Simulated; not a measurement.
## Metal on semiconductor: SiC/GaN/ZrB2

Wanted: barrier heights, local density of states and T(E) for SiC/GaN/ZrB2. The semiconductor is SiC zinc blende(111), undoped, with its far face capped by hydrogen, and the metal is ZrB2 AlB2(0001), with GaN zinc blende(111) between them (whole bilayers). After relaxation the nearest pair at the metal is Zr–Ga at 3.13 Å, at a slant. The common net has a side of 3.097 Å, which strains the semiconductor by +0.0 %, the layer between by -3.7 % and the metal by -2.6 %, against typed lattice constants near PBE's. The first steps treat the bulk crystals alone.

Calculated with an electronic-structure code; PBE DFT, plane waves, PAW files, in the first sound run; inputs show where later runs differ.

### 1. The structure

The structure is cubic, space group F-43m (No. 216). Conventional cell: a = 4.380 Å, b = 4.380 Å, c = 4.380 Å, α = 90.00°, β = 90.00°, γ = 90.00°. Nearest to Si lie 4 C at 1.90 Å. Nearest to C lie 4 Si at 1.90 Å. Farther neighbours are not listed.

Coordinates:

```cif
data_structure
_symmetry_space_group_name_H-M 'P 1'
_symmetry_Int_Tables_number 1
_cell_length_a 3.0970
_cell_length_b 3.0970
_cell_length_c 7.5866
_cell_angle_alpha 90.000
_cell_angle_beta 90.000
_cell_angle_gamma 120.000
_cell_volume 63.02
loop_
_atom_site_label
_atom_site_type_symbol
_atom_site_fract_x
_atom_site_fract_y
_atom_site_fract_z
_atom_site_occupancy
Si1 Si 0.00000 0.00000 0.00000 1
C2 C 0.00000 0.00000 0.25000 1
Si3 Si 0.33333 0.66667 0.33333 1
C4 C 0.33333 0.66667 0.58333 1
Si5 Si 0.66667 0.33333 0.66667 1
C6 C 0.66667 0.33333 0.91667 1
```

### 2. The strained electrode, 6 atoms, electrode SiC zinc blende(111)

The electrode is held to the junction's net and relaxed along the normal; its spacing is used for the ideal lead layers.

Input file input.yaml:

```yaml
crystal:
  lattice:
    - [3.097, 0.0, 0.0]
    - [-1.5485, 2.6820806755, 0.0]
    - [0.0, 0.0, 7.5866014998]
  atoms:
    - { symbol: Si, position: [0.0, 0.0, 0.0] }
    - { symbol: C, position: [0.0, 0.0, 0.25] }
    - { symbol: Si, position: [0.3333333333, 0.6666666667, 0.3333333333] }
    - { symbol: C, position: [0.3333333333, 0.6666666667, 0.5833333333] }
    - { symbol: Si, position: [0.6666666667, 0.3333333333, 0.6666666667] }
    - { symbol: C, position: [0.6666666667, 0.3333333333, 0.9166666667] }
kpoints:
  mp_grid: { grid: [12, 12, 4] }
scf:
  occupations: { method: fermi_dirac, width: 0.1 }
  max_iter: 150
hamiltonian:
  xc: pbe
relax:
  f_tol: 0.01
  max_steps: 40
  cell: { fix: [a, b, angles] }
```

Started as:

```console
dft run input.yaml --threads 4 --pin off --max-ram 16384MiB --backend cpu --events-out ev --progress --plain --runs-dir out
```

Numbers of over 12 decimals in the logs are rounded to 6 here.

Output:

```text
Engine: dft, aarch64-unknown-linux-gnu
Pseudopotentials: kind: paw
Pseudopotential: Si, paw, valence charge 4, recommended cutoff 420 eV (normal), Si.paw
Pseudopotential: C, paw, valence charge 4, recommended cutoff 420 eV (normal), C.paw
Functional definition: PBE
  parameter kappa = 0.804
  parameter beta = 0.066725
  exchange = pbe_x(kappa = kappa, mu = beta*pi^2/3)
  correlation = pbe_c(beta = beta)
Crystal: 6 atoms, lattice volume = 63.017 Å³
Basis set: ecut = 420 eV, 1225 PW (Γ), exchange–correlation on 48×48×108 points (8 copies of the dense FFT grid, shifted against one another)
Bands: 18, of which v1, the nominal top of the filled ones, is band 12 counted from 1 (11 counted from 0)
Symmetry: 18 space group operations
Space group: R3m (ITA 160), of the structure as read, at distance tolerance 4.0e-5 Å
k-points: 69 of 576 (time reversal used)
Non-local potential: Si, projectors of the file, l = 0: 2, l = 1: 2, l = 2: 2
Non-local potential: C, projectors of the file, l = 0: 2, l = 1: 2, l = 2: 1
PAW form: soft (Blöchl's): semilocal exchange-correlation on the pseudo side does not see the compensation charge
PAW one-centre angular grid: Si, 110 points (default); XC on 64 Gauss nodes
PAW one-centre angular grid: C, 110 points (default); XC on 64 Gauss nodes
Initial density: superposition of atomic densities (neutral atoms: chi_scale 0, normalization atom), corrected by the library's trained network
Initial wavefunctions: pseudopotential atomic-orbital guess
Functional: x = pbe(κ = 0.804, μ = 0.219515), c = pbe(β = 0.066725)
SCF iter   1: F=—  HF=-2661.480583 eV  |F-HF|=—  |Δ(HF+E_count)|=         —  Δρ=2.38e-3  dr2=3.80e-3  ethr=1.77e-3  ⟨swp⟩=5.7  Hψ=7146  notcnv=0
preconditioner: auto → none  [insulator: Δε(μ)=1.348 eV  Ē_g=11.854 eV  σ=0.100 eV  W_gap=1.00  n_scr=4 (ndim 8)  ℏωp=22.9 eV  f_vac=0.000  D(μ)=0.00/eV (n_scr^D=0)  ε∞_Penn≈4.7]
SCF iter   2: F=—  HF=-2661.480514 eV  |F-HF|=—  |Δ(HF+E_count)|=   6.86e-5  Δρ=5.54e-4  dr2=5.85e-5  ethr=1.58e-5  ⟨swp⟩=2.3  Hψ=2590  notcnv=0
SCF iter   3: F=—  HF=-2661.480679 eV  |F-HF|=—  |Δ(HF+E_count)|=   1.65e-4  Δρ=2.58e-4  dr2=1.20e-5  ethr=2.44e-7  ⟨swp⟩=2.8  Hψ=1980  notcnv=0
iter 4 did not close the SCF: its close was put off for the readings that it lacked (scf_convergence_deferred on its scf_iter line)
SCF iter   4: F=-2661.480725 eV  HF=-2661.480725 eV  |F-HF|=1.88e-7  |Δ(HF+E_count)|=   4.61e-5  Δρ=1.36e-5  dr2=5.17e-8  ethr=5.01e-8  ⟨swp⟩=2.0  Hψ=1946  notcnv=0
iter 5 did not close the SCF: its close was put off for the readings that it lacked (scf_convergence_deferred on its scf_iter line)
SCF iter   5: F=-2661.480725 eV  HF=-2661.480725 eV  |F-HF|=7.41e-10  |Δ(HF+E_count)|=   2.12e-7  Δρ=1.49e-6  dr2=9.24e-10  ethr=2.16e-10  ⟨swp⟩=2.0  Hψ=1968  notcnv=0
SCF iter   6: F=-2661.480725 eV  HF=-2661.480725 eV  |F-HF|=3.09e-11  |Δ(HF+E_count)|=  8.72e-10  Δρ=2.40e-7  dr2=2.16e-11  ethr=3.85e-12  ⟨swp⟩=1.4  Hψ=3467  notcnv=0
SCF 1 converged in 6 iterations: F = -2661.480725 eV  dr2 = 2.16e-11
  greatest PAW one-centre occupation: 0.643 electrons in one spin orbital (limit 2), on the C atom at site 5 (counted from 0), in its partial waves of l = 0
relax step   1: F+E_penalty+E_count = -2661.48072521 eV  Δ(F+E_penalty+E_count) = +0.000e0 eV  max|allowed force component| = 6.019e-4 eV/Å  Δτ_max = 0.0000 Å  P = -0.028 GPa  Ω = 63.017 Å³  fix = [a, b, alpha, beta, gamma]  reactions: a -0.015, b -0.015 GPa  (6 SCF iters, dr2 threshold 1.00e-7 eV, accepted)
Crystal: 6 atoms, lattice volume = 63.013 Å³
Initial density: handed on by an earlier stage of this run
Initial wavefunctions: those handed on with the density
iter 1 solved again at ethr=1.37e-9 eV; its pass at ethr=3.10e-3 eV (dr2=3.29e-7 eV) is discarded
SCF iter   1: F=—  HF=-2661.480711 eV  |F-HF|=—  |Δ(HF+E_count)|=         —  Δρ=2.20e-5  dr2=3.34e-7  ethr=1.37e-9  ⟨swp⟩=2.7  Hψ=6870  notcnv=0
preconditioner: auto → none  [insulator: Δε(μ)=1.373 eV  Ē_g=11.864 eV  σ=0.100 eV  W_gap=1.00  n_scr=4 (ndim 8)  ℏωp=22.9 eV  f_vac=0.000  D(μ)=0.00/eV (n_scr^D=0)  ε∞_Penn≈4.7]
SCF iter   2: F=—  HF=-2661.480735 eV  |F-HF|=—  |Δ(HF+E_count)|=   2.39e-5  Δρ=5.92e-6  dr2=1.72e-8  ethr=1.37e-9  ⟨swp⟩=2.0  Hψ=2070  notcnv=0
iter 3 did not close the SCF: its close was put off for the readings that it lacked (scf_convergence_deferred on its scf_iter line)
SCF iter   3: F=-2661.480735 eV  HF=-2661.480735 eV  |F-HF|=8.64e-11  |Δ(HF+E_count)|=   4.45e-9  Δρ=1.91e-6  dr2=1.30e-9  ethr=7.19e-11  ⟨swp⟩=2.1  Hψ=2054  notcnv=0
iter 4 did not close the SCF: its close was put off for the readings that it lacked (scf_convergence_deferred on its scf_iter line)
SCF iter   4: F=-2661.480735 eV  HF=-2661.480735 eV  |F-HF|=1.64e-11  |Δ(HF+E_count)|=  2.50e-11  Δρ=3.09e-7  dr2=2.37e-11  ethr=5.40e-12  ⟨swp⟩=2.0  Hψ=2072  notcnv=0
iter 5 did not close the SCF: its close was put off for the readings that it lacked (scf_convergence_deferred on its scf_iter line)
SCF iter   5: F=-2661.480735 eV  HF=-2661.480735 eV  |F-HF|=9.09e-13  |Δ(HF+E_count)|=  1.86e-11  Δρ=2.91e-8  dr2=3.26e-13  ethr=1.00e-12  ⟨swp⟩=1.0  Hψ=1242  notcnv=0
iter 6 did not close the SCF: its close was put off for the readings that it lacked (scf_convergence_deferred on its scf_iter line)
SCF iter   6: F=-2661.480735 eV  HF=-2661.480735 eV  |F-HF|=4.55e-13  |Δ(HF+E_count)|=  4.55e-13  Δρ=5.73e-9  dr2=1.10e-14  ethr=1.00e-12  ⟨swp⟩=1.0  Hψ=1242  notcnv=0
SCF iter   7: F=-2661.480735 eV  HF=-2661.480735 eV  |F-HF|=0.00e0  |Δ(HF+E_count)|=  1.36e-12  Δρ=1.24e-9  dr2=7.56e-16  ethr=1.00e-12  ⟨swp⟩=1.0  Hψ=2760  notcnv=0
SCF 2 converged in 7 iterations: F = -2661.480735 eV  dr2 = 7.56e-16
relax step   2: F+E_penalty+E_count = -2661.48073472 eV  Δ(F+E_penalty+E_count) = -9.504e-6 eV  max|allowed force component| = 1.022e-3 eV/Å  Δτ_max = 0.0000 Å  P = -0.011 GPa  Ω = 63.013 Å³  energy of the carried Pulay correction = +8.637e-6 eV  fix = [a, b, alpha, beta, gamma]  reactions: a -0.010, b -0.010 GPa  (7 SCF iters, dr2 threshold 7.10e-9 eV, accepted)
Initial wavefunctions: pseudopotential atomic-orbital guess (no wavefunctions were taken with the density)
iter 1 solved again at ethr=7.88e-8 eV; its pass at ethr=3.10e-3 eV (dr2=1.89e-5 eV) is discarded
SCF iter   1: F=—  HF=-2661.480711 eV  |F-HF|=—  |Δ(HF+E_count)|=         —  Δρ=4.10e-6  dr2=4.73e-9  ethr=7.88e-8  ⟨swp⟩=3.0  Hψ=10492  notcnv=0
eigensolver tolerance schedule: the retry pair's looser diagonalisation over-reported the residual by 3996.91 of it (diagonalisation noise at 0.11 of the residual, at the tolerance the schedule requests for it); recorded, not acted on — ethr = c·dr2/N_el stays at c = 1.0e-1
SCF iter   2: F=—  HF=-2661.480735 eV  |F-HF|=—  |Δ(HF+E_count)|=   2.40e-5  Δρ=2.24e-6  dr2=1.79e-9  ethr=1.97e-11  ⟨swp⟩=3.0  Hψ=2815  notcnv=0
SCF iter   3: F=—  HF=-2661.480735 eV  |F-HF|=—  |Δ(HF+E_count)|=  2.13e-10  Δρ=1.44e-6  dr2=6.54e-10  ethr=7.44e-12  ⟨swp⟩=1.0  Hψ=1242  notcnv=0
SCF iter   4: F=—  HF=-2661.480735 eV  |F-HF|=—  |Δ(HF+E_count)|=  4.27e-11  Δρ=9.20e-7  dr2=2.44e-10  ethr=2.73e-12  ⟨swp⟩=1.0  Hψ=1242  notcnv=0
SCF iter   5: F=—  HF=-2661.480735 eV  |F-HF|=—  |Δ(HF+E_count)|=  1.82e-12  Δρ=7.00e-7  dr2=1.37e-10  ethr=1.02e-12  ⟨swp⟩=1.0  Hψ=1242  notcnv=0
SCF iter   6: F=—  HF=-2661.480735 eV  |F-HF|=—  |Δ(HF+E_count)|=  9.09e-13  Δρ=5.39e-7  dr2=8.16e-11  ethr=1.00e-12  ⟨swp⟩=1.0  Hψ=1242  notcnv=0
iter 7 did not close the SCF: its close was put off for the readings that it lacked (scf_convergence_deferred on its scf_iter line)
SCF iter   7: F=-2661.480735 eV  HF=-2661.480735 eV  |F-HF|=1.82e-12  |Δ(HF+E_count)|=  9.09e-13  Δρ=2.86e-7  dr2=2.31e-11  ethr=1.00e-12  ⟨swp⟩=1.0  Hψ=1242  notcnv=0
iter 8 did not close the SCF: its close was put off for the readings that it lacked (scf_convergence_deferred on its scf_iter line)
SCF iter   8: F=-2661.480735 eV  HF=-2661.480735 eV  |F-HF|=4.55e-13  |Δ(HF+E_count)|=  9.09e-13  Δρ=1.04e-7  dr2=3.04e-12  ethr=1.00e-12  ⟨swp⟩=1.0  Hψ=1242  notcnv=0
iter 9 did not close the SCF: its close was put off for the readings that it lacked (scf_convergence_deferred on its scf_iter line)
SCF iter   9: F=-2661.480735 eV  HF=-2661.480735 eV  |F-HF|=4.55e-13  |Δ(HF+E_count)|=  9.09e-13  Δρ=3.64e-8  dr2=3.63e-13  ethr=1.00e-12  ⟨swp⟩=1.0  Hψ=1242  notcnv=0
iter 10 did not close the SCF: its close was put off for the readings that it lacked (scf_convergence_deferred on its scf_iter line)
SCF iter  10: F=-2661.480735 eV  HF=-2661.480735 eV  |F-HF|=1.36e-12  |Δ(HF+E_count)|=  4.55e-13  Δρ=3.81e-10  dr2=8.67e-17  ethr=1.00e-12  ⟨swp⟩=1.0  Hψ=1242  notcnv=0
SCF iter  11: F=-2661.480735 eV  HF=-2661.480735 eV  |F-HF|=9.09e-13  |Δ(HF+E_count)|=  9.09e-13  Δρ=4.02e-10  dr2=8.26e-17  ethr=1.00e-12  ⟨swp⟩=1.0  Hψ=2766  notcnv=0
SCF 3 converged in 11 iterations: F = -2661.480735 eV  dr2 = 8.26e-17
relax step   3: F+E_penalty+E_count = -2661.48073472 eV  Δ(F+E_penalty+E_count) = +2.274e-12 eV  max|allowed force component| = 1.022e-3 eV/Å  Δτ_max = 0.0000 Å  P = -0.012 GPa  Ω = 63.013 Å³  fix = [a, b, alpha, beta, gamma]  reactions: a -0.011, b -0.011 GPa  stress off target by 1.37e-2 GPa on what of the cell is left free  SCF on the basis re-selected at this cell (its energy is not comparable with the rows above)  (11 SCF iters)
basis re-selected at this cell: Δ(F+E_penalty+E_count) = +2.274e-12 eV, ΔP = -0.000 GPa vs the last step (what re-selecting the basis moved, of the pressure what is left beyond the Pulay correction that the steps carried, after the strain that the cell walked since its last selection, with what the two solves' SCF thresholds leave and, on support functions, any second-order correction that the steps lacked; it is no  [...]
SCF converged after 11 iterations
Free energy (F): -2661.480735 eV
Harris-Foulkes:  -2661.480735 eV  (|F-HF|=9.09e-13)
Internal energy: -2661.480680 eV  (E = F + TS)
E sigma→0 (E₀):  -2661.480708 eV
Entropy (-TS):   -0.000054 eV (-0.009 meV/atom)
Fermi energy:    10.071551 eV
--- Per-component energies (eV) ---
  E_band       = 82.509951
  E_kinetic    = 404.742827
  E_local      = -315.956988  (includes V_loc(G=0)·N_el)
  E_nonlocal   = 154.990211
  E_hartree    = 96.611039
  E_xc         = -315.708293
  E_vxc        = -327.066085  (∫ρ·V_xc dr)
  E_paw        = -1836.062422  (= ΣΔE_a)
  E_vpaw       = -27.422126  (= ΣTr[D̂ρ^β])
  E_aug_tail   = 0.000034  (compensation charges beyond the density's cutoff)
  E_ewald      = -850.097088
  E_smearing   = -0.000054  (= −TS)
  E_closure    = 0.000000  (closes the sum)
  Σ components = -2661.480735   (vs F -2661.480735, Δ=0.00e0)
--- Forces (eV/Å), atoms counted from 1 ---
  atom   1  Si    -0.00000000     0.00000000     0.00102225
  atom   2  C      0.00000000    -0.00000000    -0.00102214
  atom   3  Si    -0.00000000     0.00000000     0.00102225
  atom   4  C      0.00000000    -0.00000000    -0.00102214
  atom   5  Si    -0.00000000     0.00000000     0.00102225
  atom   6  C      0.00000000    -0.00000000    -0.00102214
  max |Σ_I F_I| component: 3.54e-7 eV/Å
--- Stress (GPa, compression-positive) ---
       -0.010601       0.000000      -0.000000
        0.000000      -0.010601      -0.000000
       -0.000000      -0.000000      -0.013740
  P = ⅓ Tr σ = -0.0116 GPa (-0.116 kbar)
--- Relaxed structure (2 steps of the walk, 2 accepted, 1 SCFs on fresh bases) ---
  F+E_penalty+E_count = -2661.48073472 eV   max|allowed force component| = 1.022e-3 eV/Å   (the final SCF, on the basis selected at the relaxed cell)
  cell:  # Å, volume = 63.0125 Å³
    - [3.097000, 0, 0]
    - [-1.548500, 2.682081, 0]
    - [0, 0, 7.586017]
  atoms:
    - { symbol: Si, position: [0, 0, -3.873759538431512e-6] }
    - { symbol: C, position: [0, 0, 0.250004] }
    - { symbol: Si, position: [0.333333, 0.666667, 0.333329] }
    - { symbol: C, position: [0.333333, 0.666667, 0.583337] }
    - { symbol: Si, position: [0.666667, 0.333333, 0.666663] }
    - { symbol: C, position: [0.666667, 0.333333, 0.916671] }
```

Elapsed: 7.5 s, on 4 threads of Arm Neoverse V1, shared host; peak memory 0.43 GiB.

Little changed from the start: no atom moved by 0.005 Å and no cell edge by 0.1 %.

This step gave:

```yaml
free_energy: -2661.4807 eV
fermi_energy: 10.07 eV
pressure: -0.01165 GPa
```

### 3. Layer spacing of the electrode, 3 atoms, electrode ZrB2 AlB2(0001)

System of this step: ZrB2. The structure is hexagonal, space group P6/mmm (No. 191). The conventional cell has a = 3.097 Å, b = 3.097 Å, c = 3.615 Å, α = 90.00°, β = 90.00°, γ = 120.00°. Nearest to Zr lie 12 B at 2.54 Å. Nearest to B lie 3 B at 1.79 Å and 6 Zr at 2.54 Å. Farther neighbours are not listed.

The electrode is held to the junction's net and relaxed along the normal; its spacing is used for the ideal lead layers.

input.yaml, the sections that differ from step 2:

```yaml
crystal:
  lattice:
    - [3.097, 0.0, 0.0]
    - [-1.5485, 2.6820806755, 0.0]
    - [0.0, 0.0, 3.6148600629]
  atoms:
    - { symbol: Zr, position: [0.0, 0.0, 0.0] }
    - { symbol: B, position: [0.3333333333, 0.6666666667, 0.5] }
    - { symbol: B, position: [0.6666666667, 0.3333333333, 0.5] }
kpoints:
  mp_grid: { grid: [12, 12, 9] }
# scf, hamiltonian, relax: as in step 2
```

Output:

```text
[...]
Crystal: 3 atoms, lattice volume = 30.026 Å³
Basis set: ecut = 420 eV, 565 PW (Γ), exchange–correlation on 48×48×50 points (8 copies of the dense FFT grid, shifted against one another)
Bands: 13, of which v1, the nominal top of the filled ones, is band 9 counted from 1 (8 counted from 0)
Symmetry: 24 space group operations
[...]
k-points: 95 of 1296
[...]
SCF iter   1: F=—  HF=-4498.665195 eV  |F-HF|=—  |Δ(HF+E_count)|=         —  Δρ=1.19e-3  dr2=1.95e-4  ethr=1.77e-3  ⟨swp⟩=4.8  Hψ=6043  notcnv=0
[...]
SCF iter   6: F=-4498.665201 eV  HF=-4498.665201 eV  |F-HF|=3.34e-9  |Δ(HF+E_count)|=   8.29e-9  Δρ=4.64e-6  dr2=4.42e-9  ethr=1.91e-10  ⟨swp⟩=1.5  Hψ=3843  notcnv=0
SCF 1 converged in 6 iterations: F = -4498.665201 eV  dr2 = 4.42e-9
[...]
relax step   1: F+E_penalty+E_count = -4498.66520131 eV  Δ(F+E_penalty+E_count) = +0.000e0 eV  max|allowed force component| = 8.635e-17 eV/Å  Δτ_max = 0.0000 Å  P = +7.610 GPa  Ω = 30.026 Å³  fix = [a, b, alpha, beta, gamma]  reactions: a +13.022, b +13.022 GPa  (6 SCF iters, dr2 threshold 1.00e-7 eV, accepted)
Crystal: 3 atoms, lattice volume = 29.646 Å³
Basis set: ecut = 420 eV, 563 PW (Γ), exchange–correlation on 48×48×50 points (8 copies of the dense FFT grid, shifted against one another)
[...]
SCF iter   6: F=-4498.666447 eV  HF=-4498.666447 eV  |F-HF|=4.55e-12  |Δ(HF+E_count)|=  9.09e-12  Δρ=2.34e-7  dr2=1.29e-11  ethr=1.59e-12  ⟨swp⟩=1.0  Hψ=3655  notcnv=0
SCF 2 converged in 6 iterations: F = -4498.666447 eV  dr2 = 1.29e-11
relax step   2: F+E_penalty+E_count = -4498.66644748 eV  Δ(F+E_penalty+E_count) = -1.246e-3 eV  max|allowed force component| = 4.071e-16 eV/Å  Δτ_max = 0.0000 Å  P = +10.800 GPa  Ω = 29.646 Å³  energy of the carried Pulay correction = +5.106e-4 eV  fix = [a, b, alpha, beta, gamma]  reactions: a +14.864, b +14.864 GPa  (6 SCF iters, dr2 threshold 3.00e-7 eV, accepted)
Crystal: 3 atoms, lattice volume = 29.819 Å³
[...]
SCF iter   6: F=-4498.667614 eV  HF=-4498.667614 eV  |F-HF|=9.09e-13  |Δ(HF+E_count)|=  1.36e-11  Δρ=1.09e-7  dr2=3.21e-12  ethr=1.00e-12  ⟨swp⟩=1.0  Hψ=2907  notcnv=0
SCF 3 converged in 6 iterations: F = -4498.667614 eV  dr2 = 3.21e-12
relax step   3: F+E_penalty+E_count = -4498.66761437 eV  Δ(F+E_penalty+E_count) = -1.167e-3 eV  max|allowed force component| = 6.723e-16 eV/Å  Δτ_max = 0.0000 Å  P = +9.321 GPa  Ω = 29.819 Å³  energy of the carried Pulay correction = +2.780e-4 eV  fix = [a, b, alpha, beta, gamma]  reactions: a +14.010, b +14.010 GPa  (6 SCF iters, dr2 threshold 3.00e-7 eV, accepted)
[...]
relax step   4: F+E_penalty+E_count = -4498.66762000 eV  Δ(F+E_penalty+E_count) = -5.626e-6 eV  max|allowed force component| = 2.837e-16 eV/Å  Δτ_max = 0.0000 Å  P = +9.352 GPa  Ω = 29.815 Å³  energy of the carried Pulay correction = +2.829e-4 eV  fix = [a, b, alpha, beta, gamma]  reactions: a +14.028, b +14.028 GPa  (6 SCF iters, dr2 threshold 8.47e-9 eV, accepted)
Basis set: ecut = 420 eV, 563 PW (Γ), exchange–correlation on 48×48×48 points (8 copies of the dense FFT grid, shifted against one another)
[...]
SCF iter   8: F=-4498.667361 eV  HF=-4498.667361 eV  |F-HF|=2.73e-12  |Δ(HF+E_count)|=  1.82e-12  Δρ=2.70e-10  dr2=2.33e-17  ethr=1.00e-12  ⟨swp⟩=2.0  Hψ=3232  notcnv=0
SCF 5 converged in 8 iterations: F = -4498.667361 eV  dr2 = 2.33e-17
relax step   5: F+E_penalty+E_count = -4498.66736117 eV  Δ(F+E_penalty+E_count) = +2.588e-4 eV  max|allowed force component| = 2.529e-16 eV/Å  Δτ_max = 0.0000 Å  P = +9.341 GPa  Ω = 29.815 Å³  fix = [a, b, alpha, beta, gamma]  reactions: a +14.022, b +14.022 GPa  stress off target by 2.06e-2 GPa on what of the cell is left free  SCF on the basis re-selected at this cell (its energy is not comparable with the rows above)  (8 SCF iters)
[...]
SCF converged after 8 iterations
Free energy (F): -4498.667361 eV
[...]
Internal energy: -4498.659411 eV  (E = F + TS)
E sigma→0 (E₀):  -4498.663386 eV
Entropy (-TS):   -0.007950 eV (-2.650 meV/atom)
Fermi energy:    16.317348 eV
[...]
--- Stress (GPa, compression-positive) ---
       14.022337       0.000000      -0.000000
        0.000000      14.022337       0.000000
       -0.000000       0.000000      -0.020563
  P = ⅓ Tr σ = 9.3414 GPa (93.414 kbar)
--- Relaxed structure (4 steps of the walk, 4 accepted, 1 SCFs on fresh bases) ---
[...]
cell:  # Å, volume = 29.8152 Å³
    - [3.097000, 0, 0]
    - [-1.548500, 2.682081, 0]
    - [0, 0, 3.589417]
  atoms:
    - { symbol: Zr, position: [0, 0, 0.0] }
    - { symbol: B, position: [0.333333, 0.666667, 0.500000] }
    - { symbol: B, position: [0.666667, 0.333333, 0.500000] }
```

It took 4 s on 4 threads; peak memory 0.36 GiB; 13 s of CPU time.

Relaxation path:

| step | energy less that of the first step (eV) | largest force component (eV/Å) | pressure (GPa) | volume (Å³) |
| --- | --- | --- | --- | --- |
| 1 | 0.0000 | 0.0000 | 7.61 | 30.03 |
| 2 | -0.0012 | 0.0000 | 10.80 | 29.65 |
| 3 | -0.0024 | 0.0000 | 9.32 | 29.82 |
| 4 | -0.0024 | 0.0000 | 9.35 | 29.82 |
| 5* | -0.0022 | 0.0000 | 9.34 | 29.82 |

Relaxation steps marked * repeat the geometry before them on a plane-wave basis chosen anew for their cell, so energy and pressure can jump there.

Forces are held to the 24 operations that the run works with; a distortion that breaks them can't arise in this run.

| conventional cell, symmetrised | before | after | change |
| --- | --- | --- | --- |
| a (Å) | 3.097 | 3.097 | -0.0 % |
| b (Å) | 3.097 | 3.097 | -0.0 % |
| c (Å) | 3.615 | 3.589 | -0.7 % |
| volume (Å³/atom) | 10.01 | 9.94 | -0.7 % |

Final coordinates:

```xyz
3
Lattice="3.0970 0.0000 0.0000 -1.5485 2.6821 0.0000 0.0000 0.0000 3.5894" Properties=species:S:1:pos:R:3 pbc="T T T"
Zr    0.0000    0.0000    0.0000
B     0.0000    1.7881    1.7947
B     1.5485    0.8940    1.7947
```

This step gave:

| Quantity | Value |
| --- | --- |
| free energy | -4498.6674 eV |
| Fermi energy | 16.32 eV |
| pressure | 9.341 GPa |

(Continued in part 2 of 5.)

[Logs are printed without paths, hosts, clocks, repeated set-up lines and the standing remarks that a program may print on its own settings, such as how far it seeks lower states.]

[Hosts, paths, dates, database ids (printed as entryN), source tags and the programs' standing remarks are cut or masked in the printed files.]
